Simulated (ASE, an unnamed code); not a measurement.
# Settings and their price: MgTl(100)/C(111) interface (92 atoms)

The cell holds 92 atoms: 10 Mg, 10 Tl and 72 C. Its edges and angles: a = 13.214 Å, b = 5.088 Å, c = 14.195 Å, α = 90.0°, β = 90.0°, γ = 101.1°. It derives from MgTl and C. CsCl-type MgTl(100), 2 repeat layers, 5 surface cells, strained +1.01 and -0.84 %; diamond-structure C(111), 3 layers, 12 cells, -0.99 and +0.85 %; outer planes 2.08 Å apart and 2.04 Å at the second interface of the periodic stack; not relaxed, displaced by a Gaussian of 0.02 Å. Regions: MgTl, 20 atoms (10 Mg and 10 Tl); C, 72 atoms (72 C).

Geometry: as in the input.

Reference run: Kohn-Sham DFT, PBE, PAW (set soft_2), plane waves (unnamed code), cutoff 420 eV, k-mesh 1×2×1, gaussian smearing of 0.025 eV.

```
r.m.s. force component : 1.202 eV/Å
SCF cycles             : 14
time                   : 13 s on 8 threads of Intel Xeon at 2.70GHz, shared host
```

**Question.** The same geometry is run again with each of these changes. How far do the results move, and how long does each run take?
- band solver Davidson
- double precision throughout
- exchange-correlation on the plain grid
- looser SCF threshold
- tighter SCF threshold
- more empty bands
- Anderson mixing
- direct minimisation
- support functions low
- support functions medium
- support functions high
- support functions, mixed precision
- support functions, no search for missed states
- memory capped at 1.6 GiB

Differences are against the plane-wave reference (Kohn-Sham DFT, PBE, PAW (set soft_2), plane waves), whose r.m.s. force component is 1.20 eV/Å. Energies are set beside the reference only for runs with its functional, potentials and electron count. Times are for 8 threads of Intel Xeon at 2.70GHz, shared host.

```csv
run,"Δ force, r.m.s. (meV/Å)",share of r.m.s. force (%),Δ energy (meV/atom),cycles,time,host memory (GiB)
reference,-,-,-,14,13 s,3.3
band solver Davidson,0.01,8.0e-4,0,14,25 s,3.4
double precision throughout,0.001,1.0e-4,0,14,19 s,2.9
exchange-correlation on the plain grid,0.051,0.0042,3.0e-4,14,13 s,3.2
looser SCF threshold,1.07,0.0887,8.0e-4,9,11 s,3.3
tighter SCF threshold,0.015,0.0013,0,18,16 s,3.3
more empty bands,0.012,0.001,0,14,15 s,3.4
Anderson mixing,0.021,0.0017,0,19,17 s,3.3
direct minimisation,0.023,0.0019,0,8,2.6 min,4.2
support functions low,1.87,0.156,-3.30,16,91 s,2.6
support functions medium,1.81,0.150,-3.30,18,83 s,2.6
support functions high,1.49,0.124,-3.25,21,4.7 min,5.1
"support functions, mixed precision",1.81,0.150,-3.30,18,94 s,2.4
"support functions, no search for missed states",1.81,0.150,-3.30,18,89 s,2.6
memory capped at 1.6 GiB,0.006,5.0e-4,0,14,21 s,1.2
```

Double precision throughout had no effect here: forces stay within 0.002 meV/Å and the energy within 0.002 meV/atom. Among numerical settings that move the forces the force difference runs from 0.01 meV/Å (band solver Davidson) to 1.9 meV/Å (support functions low). At 92 atoms the fastest of the runs at a preset level, support functions medium, takes 6.2 times the time of plane waves, in 18 SCF cycles against 14. Differences between support functions and plane waves include what basis error the plane-wave run still has. The cell is under 6 Å thick along one periodic direction, so every atom has periodic images of itself close by, which move with it.

[Logs are printed without paths, hosts, clocks, repeated set-up lines and the standing remarks that a program may print on its own settings, such as how far it seeks lower states.]

[Hosts, paths, dates, database ids (printed as entryN), source tags and the programs' standing remarks are cut or masked in the printed files.]
